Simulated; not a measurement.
# Effective band structure of Zr8BrCl7 (Br on 12 % of the Cl sites, one arrangement), part 3 of 3

How much of the parent's band structure survives the second element in Zr8BrCl7 (Br on 12 % of the Cl sites, one arrangement)?

DFT, PBE, plane-wave PAW, default files, scalar-relativistic.

So far: Starting point; Relaxation; Effective bands.

The structure was built from a prototype and need not be the compound's stable phase.

### Step 3. Effective bands (continued)

States with weight above 0.08 nearest the zero at Γ of the zone, within the window kept, -6.8 to 2.9 eV (levels that the program groups as degenerate share a row):

```
E (eV)  weight, total
 -4.21           0.47
 -3.81           2.00
 -3.27           1.48
 -2.55           0.99
 -1.36           0.96
  0.66           0.99
  0.74           1.62
  0.75           0.38
  1.03           1.99
  2.79           1.98
```

States with weight above 0.08 nearest the zero at M of the zone, within the window kept, -6.8 to 2.9 eV (levels that the program groups as degenerate share a row):

```
E (eV)  weight, total
 -1.69           0.67
 -1.29           0.67
 -1.28           0.33
 -1.17           0.67
 -1.15           0.33
  0.74           0.13
  0.75           0.33
  0.75           0.54
  1.54           0.67
  1.56           0.33
```

States with weight above 0.08 nearest the zero at K of the zone, within the window kept, -6.8 to 2.9 eV (levels that the program groups as degenerate share a row):

```csv
E (eV),"weight, total"
-5.42,0.09
-5.25,0.49
-5.17,0.93
-4.77,0.45
-1.36,1.00
-0.70,1.00
-0.70,1.00
0.91,0.86
0.93,1.00
0.98,0.14
```

States with weight above 0.08 nearest the zero at A of the zone, within the window kept, -6.8 to 2.9 eV (levels that the program groups as degenerate share a row):

```
E (eV)  weight, total
 -3.82           1.99
 -3.27           1.49
 -2.16           0.99
 -1.70           0.63
 -1.63           0.35
  0.69           0.98
  0.73           0.09
  0.75           1.91
  1.02           1.99
  2.80           1.98
```

The largest force component on a free atom is 0.005 eV/Å, so the atoms are at rest for these settings too. At the Fermi level the DOS is 10.64 states/eV a cell, and on the broadened curves Zr 4d holds 89 % of the total there.

### Step 4. Before relaxation

The unrelaxed cell shows how much of the result comes from relaxation.

input.yaml

```yaml
crystal:
  lattice:
    - [-3.360608062, -5.8207439078, 0.0]
    - [-6.7212161241, 0.0, 0.0]
    - [0.0, 0.0, -9.6207368662]
  atoms:
    - { symbol: Zr, position: [0.1666666667, 0.6666666667, 0.63112519] }
    - { symbol: Zr, position: [0.1666666667, 0.1666666667, 0.63112519] }
    - { symbol: Zr, position: [0.6666666666, 0.6666666667, 0.63112519] }
    - { symbol: Zr, position: [0.6666666666, 0.1666666667, 0.63112519] }
    - { symbol: Zr, position: [0.3333333334, 0.3333333333, 0.36887481] }
    - { symbol: Zr, position: [0.3333333334, 0.8333333333, 0.36887481] }
    - { symbol: Zr, position: [0.8333333334, 0.3333333333, 0.36887481] }
    - { symbol: Zr, position: [0.8333333334, 0.8333333333, 0.36887481] }
    - { symbol: Br, position: [0.1666666667, 0.6666666667, 0.1809483] }
    - { symbol: Cl, position: [0.1666666667, 0.1666666667, 0.1809483] }
    - { symbol: Cl, position: [0.6666666666, 0.6666666667, 0.1809483] }
    - { symbol: Cl, position: [0.6666666666, 0.1666666667, 0.1809483] }
    - { symbol: Cl, position: [0.3333333334, 0.3333333333, 0.8190517] }
    - { symbol: Cl, position: [0.3333333334, 0.8333333333, 0.8190517] }
    - { symbol: Cl, position: [0.8333333334, 0.3333333333, 0.8190517] }
    - { symbol: Cl, position: [0.8333333334, 0.8333333333, 0.8190517] }
kpoints:
  mp_grid: { grid: [6, 6, 4] }
scf:
  occupations: { method: fermi_dirac, width: 0.05 }
  n_extra_bands: 19
hamiltonian:
  xc: pbe
  pseudopotentials: { kind: paw }
output:
  forces: true
  stress: true
  efg: { contact_densities: true }
  dos:
    projected: true
    de: 0.05
    e_range: [-30, 12]
    method: { smearing: { sigma: 0.1, scheme: gaussian } }
  eigenstates:
    kpoints:
      - [0.0, 0.0, 0.0]
      - [-0.1, -0.1, 0.0]
      - [-0.2, -0.2, 0.0]
      - [-0.3, -0.3, 0.0]
      - [-0.4, -0.4, 0.0]
      - [-0.5, -0.5, 0.0]
      # [... 36 more points ...]
      - [-0.27777667, 0.27777833, -0.5]
      - [-0.333332, 0.333334, -0.5]
    e_range: [-9.0, 4.0]
    unfold: { supercell_matrix: [[-2, -2, 0], [-2, 0, 0], [0, 0, -1]] }
```

The run is started by

```bash
$ dft run input.yaml --threads 4 --pin off --max-ram 12288MiB --backend cpu --events-out ev --progress --plain --runs-dir out
```

Numbers of over 12 decimals in the logs are rounded to 6 here.

The log of the run:

```text
[...]
Crystal: 16 atoms, lattice volume = 376.387 Å³
Basis set: ecut = 420 eV, 7425 PW (Γ), exchange–correlation on 90×90×144 points (8 copies of the dense FFT grid, shifted against one another)
Bands: 95, of which v1, the nominal top of the filled ones, is band 76 counted from 1 (75 counted from 0)
Symmetry: 6 space group operations
[...]
k-points: 24 of 144 (time reversal used)
[...]
SCF iter   1: F=—  HF=-43829.595734 eV  |F-HF|=—  |Δ(HF+E_count)|=         —  Δρ=3.59e-3  dr2=9.17e-2  ethr=1.77e-3  ⟨swp⟩=6.6  Hψ=9324  notcnv=0  defer=34
[...]
SCF iter   7: F=-43829.595914 eV  HF=-43829.595914 eV  |F-HF|=3.20e-8  |Δ(HF+E_count)|=   3.38e-7  Δρ=4.01e-6  dr2=7.60e-8  ethr=6.58e-11  ⟨swp⟩=12.6  Hψ=10752  notcnv=0
SCF 1 converged in 7 iterations: F = -43829.595914 eV  dr2 = 7.60e-8
[...]
SCF converged after 7 iterations
Free energy (F): -43829.595914 eV
[...]
Internal energy: -43829.510606 eV  (E = F + TS)
E sigma→0 (E₀):  -43829.553260 eV
Entropy (-TS):   -0.085308 eV (-5.332 meV/atom)
Fermi energy:    9.617559 eV
[...]
--- Forces (eV/Å), atoms counted from 1 ---
  atom   1  Zr     0.00000000     0.00000000    -0.02612866
  atom   2  Zr    -0.00000000     0.01951018    -0.00945148
  atom   3  Zr     0.01689631    -0.00975509    -0.00945148
  atom   4  Zr    -0.01689631    -0.00975509    -0.00945148
  atom   5  Zr     0.43236887    -0.24962828    -0.49660154
  atom   6  Zr    -0.43236887    -0.24962828    -0.49660154
  atom   7  Zr    -0.00000000    -0.00000000    -0.02135698
  atom   8  Zr    -0.00000000     0.49925657    -0.49660154
  atom   9  Br    -0.00000000    -0.00000000     1.42888924
  atom  10  Cl    -0.00000000     0.00638386    -0.12100999
  atom  11  Cl     0.00552858    -0.00319193    -0.12100999
  atom  12  Cl    -0.00552858    -0.00319193    -0.12100999
  atom  13  Cl     0.00311185    -0.00179663     0.12368465
  atom  14  Cl    -0.00311185    -0.00179663     0.12368465
  atom  15  Cl     0.00000000     0.00000000     0.12879462
  atom  16  Cl    -0.00000000     0.00359326     0.12368465
  max |Σ_I F_I| component: 6.31e-5 eV/Å
--- Stress (GPa, compression-positive) ---
        0.398604      -0.000000      -0.000000
        0.000000       0.398604      -0.000000
       -0.000000      -0.000000       0.696686
  P = ⅓ Tr σ = 0.4980 GPa (4.980 kbar)
[...]
atom   1  Zr V_zz =    -4.010047   η = 0.0000   by run symmetry: allowed
            electrostatic potential = -5922.875974 V   contact ρ = 490522.849976 e/Å³
  atom   2  Zr V_zz =    -4.065910   η = 0.0171   by run symmetry: allowed
            electrostatic potential = -5922.868401 V   contact ρ = 490523.007685 e/Å³
  atom   3  Zr V_zz =    -4.065910   η = 0.0171   by run symmetry: allowed
            electrostatic potential = -5922.868401 V   contact ρ = 490523.007686 e/Å³
  atom   4  Zr V_zz =    -4.065910   η = 0.0171   by run symmetry: allowed
            electrostatic potential = -5922.868401 V   contact ρ = 490523.007686 e/Å³
  atom   5  Zr V_zz =    -4.957954   η = 0.2744   by run symmetry: allowed
            electrostatic potential = -5922.982090 V   contact ρ = 490522.496016 e/Å³
  atom   6  Zr V_zz =    -4.957954   η = 0.2744   by run symmetry: allowed
            electrostatic potential = -5922.982090 V   contact ρ = 490522.496016 e/Å³
  atom   7  Zr V_zz =    -4.096141   η = 0.0000   by run symmetry: allowed
            electrostatic potential = -5922.878001 V   contact ρ = 490522.935006 e/Å³
  atom   8  Zr V_zz =    -4.957954   η = 0.2744   by run symmetry: allowed
            electrostatic potential = -5922.982090 V   contact ρ = 490522.496018 e/Å³
  atom   9  Br V_zz =    +2.362510   η = 0.0000   by run symmetry: allowed
            electrostatic potential = -4909.384000 V   contact ρ = 293242.298537 e/Å³
  atom  10  Cl V_zz =    +1.667178   η = 0.1671   by run symmetry: allowed
            electrostatic potential = -1777.935107 V   contact ρ = 24096.003487 e/Å³
  atom  11  Cl V_zz =    +1.667178   η = 0.1671   by run symmetry: allowed
            electrostatic potential = -1777.935107 V   contact ρ = 24096.003487 e/Å³
  atom  12  Cl V_zz =    +1.667178   η = 0.1671   by run symmetry: allowed
            electrostatic potential = -1777.935107 V   contact ρ = 24096.003487 e/Å³
  atom  13  Cl V_zz =    +1.802944   η = 0.0243   by run symmetry: allowed
            electrostatic potential = -1777.938984 V   contact ρ = 24095.962378 e/Å³
  atom  14  Cl V_zz =    +1.802944   η = 0.0243   by run symmetry: allowed
            electrostatic potential = -1777.938984 V   contact ρ = 24095.962378 e/Å³
  atom  15  Cl V_zz =    +1.749406   η = 0.0000   by run symmetry: allowed
            electrostatic potential = -1777.945142 V   contact ρ = 24095.987572 e/Å³
  atom  16  Cl V_zz =    +1.802944   η = 0.0243   by run symmetry: allowed
            electrostatic potential = -1777.938984 V   contact ρ = 24095.962378 e/Å³
--- Band table (eV; the first three rows and the last of 24) ---
  k-point 0: bands = [... 72 lower, 8.4662, 8.4662, 8.5216, 10.2308, 10.3312, 10.3312, 10.3563, 10.3895, ... 15 higher]
  k-point 1: bands = [... 72 lower, 8.4676, 8.4676, 8.5163, 10.2523, 10.3269, 10.3269, 10.3520, 10.3910, ... 15 higher]
  k-point 2: bands = [... 72 lower, 8.4632, 8.4632, 8.5085, 10.2735, 10.3225, 10.3225, 10.3477, 10.3927, ... 15 higher]
  k-point 23: bands = [... 72 lower, 8.9119, 9.1498, 9.1534, 9.1620, 9.5540, 9.5647, 9.5716, 10.4860, ... 15 higher]
```

Run time: 2.5 min. Hardware: 4 threads of Intel Xeon at 2.50GHz (Skylake/Cascade Lake), shared host; peak memory 2 GiB; 6.8 min of CPU time.

Numbers from this step:

| Item | Value |
| --- | --- |
| free energy | -43829.5959 eV |
| energy at zero smearing | -43829.5533 eV |
| smearing term TS | 0.08531 eV |
| Fermi energy | 9.618 eV |
| pressure | 0.4980 GPa |
| share of occupied states in no projected shell | 0.0074 of the occupied states in the window |
| DOS at the Fermi level | 10.81 states/eV/cell |

A(k,E), total over k along the path and E. Zero: Fermi level.

Values in eV⁻¹, 12 rows by 16 columns, each cell a mean:
```
1.92 1.73 1.38 0.23 0.27 0.33 1.24 1.50 1.72 1.91 1.89 1.73 2.01 0.35 0.36 0.47
1.70 2.09 1.09 0.99 0.94 0.70 0.62 1.03 1.88 1.67 1.66 2.13 1.19 0.97 1.01 0.93
3.05 1.48 0.92 0.92 1.02 1.32 1.41 1.07 2.13 3.10 3.11 1.88 0.86 0.92 0.93 1.10
0.35 1.23 1.02 0.44 0.81 1.67 1.68 2.09 1.05 0.33 0.28 0.85 1.23 0.47 0.53 1.56
0.97 0.99 1.75 2.33 2.04 1.19 1.23 1.03 0.92 0.97 1.05 1.12 1.49 2.31 2.31 1.30
1.03 0.87 0.39 0.27 0.17 0.13 0.15 0.39 0.89 1.04 1.05 0.87 0.55 0.27 0.19 0.13
2.52 1.02 0.39 0.27 0.15 0.10 0.12 0.23 1.07 2.69 2.74 1.26 0.47 0.28 0.18 0.11
1.33 1.90 1.71 1.81 1.17 0.43 0.66 1.73 2.21 1.16 1.06 2.03 1.67 1.83 1.47 0.46
0.87 2.02 2.13 1.84 2.61 3.27 3.22 2.82 1.63 0.82 0.41 1.41 2.31 1.81 2.28 3.24
1.06 0.94 1.58 1.59 1.75 2.02 1.83 1.10 0.97 1.11 1.56 1.16 1.40 1.60 1.67 2.01
0.16 0.09 0.15 0.44 0.28 0.15 0.14 0.10 0.10 0.16 0.12 0.09 0.12 0.43 0.36 0.16
0.04 0.04 0.05 0.06 0.06 0.05 0.05 0.04 0.04 0.04 0.04 0.04 0.04 0.06 0.06 0.05
```
Columns: k along the path (Å⁻¹) from 0 to 4.98 (not evenly spaced); rows upwards: E (eV) from -8.7 to 2.90.

Peaks of A(k,E) at the labelled points: for each region the eleven nearest the zero at most, each over 6 % of that point's highest, and the highest may be left out; weight and spread sum the levels within three half widths or 0.3 eV, so near peaks share levels. Peaks of the spectral function, the first 40 of 45 rows:

```
point  weight on  E (eV)  A (1/eV)  weight near the peak  rms spread of levels (eV)
    Γ      total   -6.54     2.219                 1.007                      0.022
    Γ      total    -5.7      2.22                  0.99                       0.02
    Γ      total   -3.72     5.802                 3.818                      0.103
    Γ      total   -2.54     2.332                 0.996                          0
    Γ      total   -1.34     2.168                 1.004                      0.056
    Γ      total    0.76     6.213                 4.989                      0.175
    Γ      total    1.04     5.474                 4.989                      0.175
    Γ      total     2.8     4.895                 3.982                      0.187
    M      total   -6.64     3.813                 1.998                      0.057
    M      total    -5.3     3.724                 1.997                      0.083
    M      total   -4.36     3.403                 1.947                      0.087
    M      total   -1.68     2.564                 2.013                        0.2
    M      total   -1.22     3.656                 2.332                      0.174
    M      total    0.72     2.206                 1.004                      0.028
    M      total    1.58     2.197                 0.997                      0.015
    K      total   -5.76     5.467                 3.995                      0.163
    K      total   -5.12     3.877                 2.004                      0.082
    K      total   -1.32     2.377                     1                          0
    K      total   -0.68     4.383                     2                      0.012
    K      total    0.94     4.112                 1.996                      0.032
    A      total   -6.22     2.989                 1.992                      0.102
    A      total    -6.1     2.994                 1.988                      0.101
    A      total   -3.72     5.683                  3.82                      0.108
    A      total   -3.58     5.481                  3.82                      0.108
    A      total   -2.16     2.384                  0.99                          0
    A      total   -1.64     2.366                 1.001                      0.019
    A      total    0.76     6.625                 4.989                      0.156
    A      total    1.02     5.668                 4.989                      0.156
    A      total     2.8     4.931                 3.971                      0.188
    L      total   -6.62     3.143                 1.998                      0.098
    L      total   -5.38     2.739                 1.994                       0.15
    L      total   -5.18     2.603                 1.994                       0.15
    L      total   -4.36      3.72                 1.948                      0.065
    L      total    -1.6     3.039                 2.666                      0.185
    L      total    -1.4     3.332                 2.997                        0.2
    L      total   -1.18     2.884                  2.31                      0.168
    L      total    0.72     2.198                 1.004                      0.028
    L      total    1.62     2.186                 0.997                      0.016
    H      total   -6.02     5.111                 3.983                      0.149
    H      total   -5.76     5.333                 3.991                      0.151
```

The DOS has structure finer than the step of the table below, so its rows give means over 1 eV, whole bins alone (the curve runs from -29.3 to 2.62 eV). Peaks (eV: height): total -27.4: 63.4, -27.1: 97.7, -16.5: 33.4, -5.4: 31.3; Cl 3p -6.3: 14.6, -5.4: 24.1, -4.5: 13.2; Zr 4d -1.4: 15.7, -1.1: 16.7, -0.8: 16.8, 1.0: 12.6; Br 4p -6.3: 1.86, -5.1: 4.61, -4.3: 1.78, -3.9: 2.05; Zr 5s -16.9: 1.19, -6.3: 1.01, -5.5: 1.68, -2.1: 3.19.

* holds the states left over by the projection beside any projected weight of its own. DOS against E, zero at the Fermi level; means over each step; 7 of 9 lines; values in states/eV/cell:

```csv
E (eV),total,Cl 3p,Zr 4d,Br 4p,Zr 5s,Zr 5p*,Cl 3s
-28,2.85,0.0164,0.0200,0.00292,0.0178,0,0.0116
-27,45.1,0.164,0.241,0.0346,0.180,0,0.0765
-26,0,0,0,0,0,0,0
-25,0,0,0,0,0,0,0
-24,0,0,0,0,0,0,0
-23,0,0,0,0,0,0,0
-22,0,0,0,0,0,0,0
-21,0,0,0,0,0,0,0
-20,0,0,0,0,0,0,0
-19,0,0,0,0,0,0,0
-18,0,0,0,0,0,0,0
-17,11.1,0.0463,0.475,0.00866,0.633,0.126,9.06
-16,4.90,0.0135,0.312,0.00232,0.0656,0.0457,3.50
-15,0,0,0,0,0,0,0
-14,0,0,0,0,0,0,0
-13,0,0,0,0,0,0,0
-12,0,0,0,0,0,0,0
-11,0,0,0,0,0,0,0
-10,0,0,0,0,0,0,0
-9,0,0,0,0,0,0,0
-8,0,0,0,0,0,0,0
-7,2.05,1.43,0.228,0.266,0.102,0.0238,0.00277
-6,15.0,11.1,1.57,1.15,0.916,0.180,0.123
-5,20.0,14.5,2.34,1.93,0.642,0.256,0.255
-4,10.8,7.98,1.27,1.37,0.0845,0.0933,0.0126
-3,0.142,0.0674,0.0168,0.0410,0.0130,0.00267,0.00108
-2,6.11,0.940,2.71,0.156,1.97,0.303,0.0344
-1,15.2,0.984,12.6,0.190,0.719,0.571,0.0429
0,7.12,0.171,6.37,0.0293,0.269,0.257,0.0194
1,12.2,0.725,10.6,0.120,0.219,0.506,0.00934
2,6.85,0.541,5.78,0.0861,0.105,0.282,0.0496
```

Maxima picked by a test of local sharpness, so broad peaks and shoulders can be missing; peaks within 0.45 eV of a curve's cut are left out. Valence peaks, by row:

```
photon energy (eV)  binding energy (eV)  height (% of the maximum within 13 eV)  main shell  its share (%)
              21.2                 6.15                                   56.49       Cl 3p          70.73
              21.2                 5.25                                   87.97       Cl 3p          69.81
              21.2                  4.4                                   56.97       Cl 3p          69.59
              21.2                 1.05                                     100       Zr 4d          94.62
               100                27.15                                   65.18       Zr 4p          98.18
               100                 16.6                                    54.6       Cl 3s          91.18
               100                  6.1                                   64.38       Cl 3p          93.79
               100                  5.3                                     100       Cl 3p          92.93
               100                  4.4                                    63.3       Cl 3p          94.39
               100                  1.1                                   20.74       Zr 4d          62.42
               150                27.15                                   89.41       Zr 4p          98.44
               150                 16.6                                   52.55       Cl 3s          88.74
               150                  6.1                                   64.31       Cl 3p          89.04
               150                  5.3                                     100       Cl 3p          88.13
               150                  4.4                                   63.43       Cl 3p          89.34
               150                 1.05                                    42.8       Zr 4d          82.89
              1487                27.15                                   664.9       Zr 4p          99.61
              1487                 16.6                                   145.3       Cl 3s          84.68
              1487                 6.15                                   63.12       Cl 3p          63.28
              1487                 5.25                                     100       Cl 3p          61.39
              1487                  4.4                                   62.01       Cl 3p          63.91
              1487                 1.05                                   83.74       Zr 4d          88.42
              8048                27.15                                    1558       Zr 4p          99.67
              8048                 16.6                                   423.4       Cl 3s          77.81
              8048                  6.1                                   61.55       Cl 3p          36.77
              8048                  5.2                                     100       Cl 3p          34.06
              8048                 1.35                                    54.7       Zr 4d          50.09
```

Spectra as before, but with a recipe of its own (widths, and in some runs the light), which changes peak heights and what is resolved: Gaussian 0.45 eV, Lorentzian 0.05 eV plus 0.03 times the binding energy, unpolarised light, analyser at 60°, Fermi edge at 20 K; some photon energies differ too.

Levels are drawn here with a half width of 0.15 eV, so heights of A(k,E) don't compare between steps with other widths.

The two runs compared:

```csv
quantity,this run,base run,difference
DOS at the Fermi level (states/eV/cell),10.811,10.640,0.171
```

### Step 5. What came out

```yaml
least_gap_of_the_main_run_on_its_meshes_and_path: under 0.05 eV or none
weight_of_the_stored_levels_near_the_edges_6_ev_each_way_at_most_held_by_levels_of_under_half_a_state: 20 %, in 11.8 levels a point
strongest_listed_peak_within_13_ev_of_the_zero_at_1486p7_ev: 5.3 eV binding, mostly Cl 3p
strongest_listed_peak_within_13_ev_of_the_zero_at_21p2_ev: 1.1 eV binding, mostly Zr 4d
zr_4d_centre_of_the_filled_part: -2.75 eV (3.0 states an atom)
```

In words: In Zr8BrCl7 (Br on 12 % of the Cl sites, one arrangement), 62 % of the unfolded weight of the stored levels near the edges (6 eV each way at most) lies in levels of weight 0.8 or more, which follow one band of the small cell, and 20 % in levels under 0.5 (counting the strongest levels, 40 or so a point); close or degenerate levels can share a band's weight without a visible splitting, and the cell has no clear gap on its mesh. At 21.2 eV the valence spectrum has its highest listed peaks within 10.8 eV at 0.9 eV (Zr 4d), 1.1 eV (Zr 4d), 4.5 eV (Cl 3p), 5.3 eV (Cl 3p) and 6.2 eV (Cl 3p). At 1486.7 eV the valence spectrum has its highest listed peaks within 13 eV at 1.1 eV (Zr 4d), 1.4 eV (Zr 4d), 4.8 eV (Cl 3p), 5.3 eV (Cl 3p) and 6.2 eV (Cl 3p), and the deeper Zr 4p line at 27.1 eV is higher still (without the spin–orbit splitting that a measurement shows). The shell named is the one with most of the intensity, cross sections included, not always the one with most states there. Point labels of the unfolded spectra are those of the small cell's ideal zone; band tables of other cells use their own zones, and a strained cell shifts the points a little. One cell of 16 atoms and one direction of each star were sampled; over many such cells the split levels would merge into broadened bands.

[Logs are printed without paths, hosts, clocks, repeated set-up lines and the standing remarks that a program may print on its own settings, such as how far it seeks lower states.]

[Hosts, paths, dates, database ids (printed as entryN), source tags and the programs' standing remarks are cut or masked in the printed files.]

[Maps of the electrostatic potential energy from the program leave out the sawtooth potential of an applied field or a dipole correction, so their vacuum need not be flat; work functions include it.]
